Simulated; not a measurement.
Entries from a set of simulations; values are calculated unless marked as measured.

```cif
data_bp
_symmetry_space_group_name_H-M 'P6_3/mmc'
_symmetry_Int_Tables_number 194
_cell_length_a 3.0662
_cell_length_b 3.0662
_cell_length_c 5.0770
_cell_angle_alpha 90.000
_cell_angle_beta 90.000
_cell_angle_gamma 120.000
_cell_volume 41.34
loop_
_atom_site_label
_atom_site_type_symbol
_atom_site_symmetry_multiplicity
_atom_site_Wyckoff_symbol
_atom_site_fract_x
_atom_site_fract_y
_atom_site_fract_z
_atom_site_occupancy
B1 B 2 a 0.00000 0.00000 0.00000 1
P1 P 2 c 0.33333 0.66667 0.25000 1
_calc_subject 'Lattice dynamics of BP (model cell, started as NiAs type)'
_calc_method 'DFT PBE, scalar-relativistic, plane waves, PAW; PAW set soft_1'
_calc_program 'unnamed code'
_calc_settings_of_one_run 'cutoff 420 eV, 15×15×8 k-mesh, 3×3×2 q-mesh, Methfessel-Paxton occupations, smearing width 0.2 eV, PAW set soft 1'
_calc_cost '2 runs, 3.2 min in all on 4 threads of Arm Neoverse V1, shared host (the runs of this entry)'
_calc_notes 'The structure was built from a prototype and need not be the compound’s stable phase. The program’s warnings: eigensolver not converged, phonon interpolation lacks quadrupole term and vibrations at or below zero. With no gap, or one that is small against the smearing, the frequencies hang on the k mesh and the smearing, most of all near Kohn anomalies. A phonon run warned that its eigensolver left some bands unconverged in a pass. The starting cell was built on a prototype and not taken from a measurement, so the phase need not exist. These are harmonic frequencies at zero temperature: anharmonic shifts, linewidths and thermal expansion are left out.'
_calc_space_group_within_0p01_a 'P6_3/mmc'
_calc_volume_per_atom '10.3 Å³'
_calc_electronic_character 'no gap on this mesh'
_calc_highest_optical_mode_at_the_zone_centre_no_lo_to_term '392 cm⁻¹'
_calc_lowest_optical_zone_centre_mode '-441 cm⁻¹'
_calc_lowest_mode_on_the_q_mesh_acoustic_modes_at_gamma_apart '-441 cm⁻¹'
_calc_highest_frequency_on_the_path_or_at_a_solved_wavevector '489 cm⁻¹'
_calc_imaginary_modes_on_the_3x3x2_q_mesh 'yes'
```

[Logs are printed without paths, hosts, clocks, repeated set-up lines and the standing remarks that a program may print on its own settings, such as how far it seeks lower states.]

[Hosts, paths, dates, database ids (printed as entryN), source tags and the programs' standing remarks are cut or masked in the printed files.]
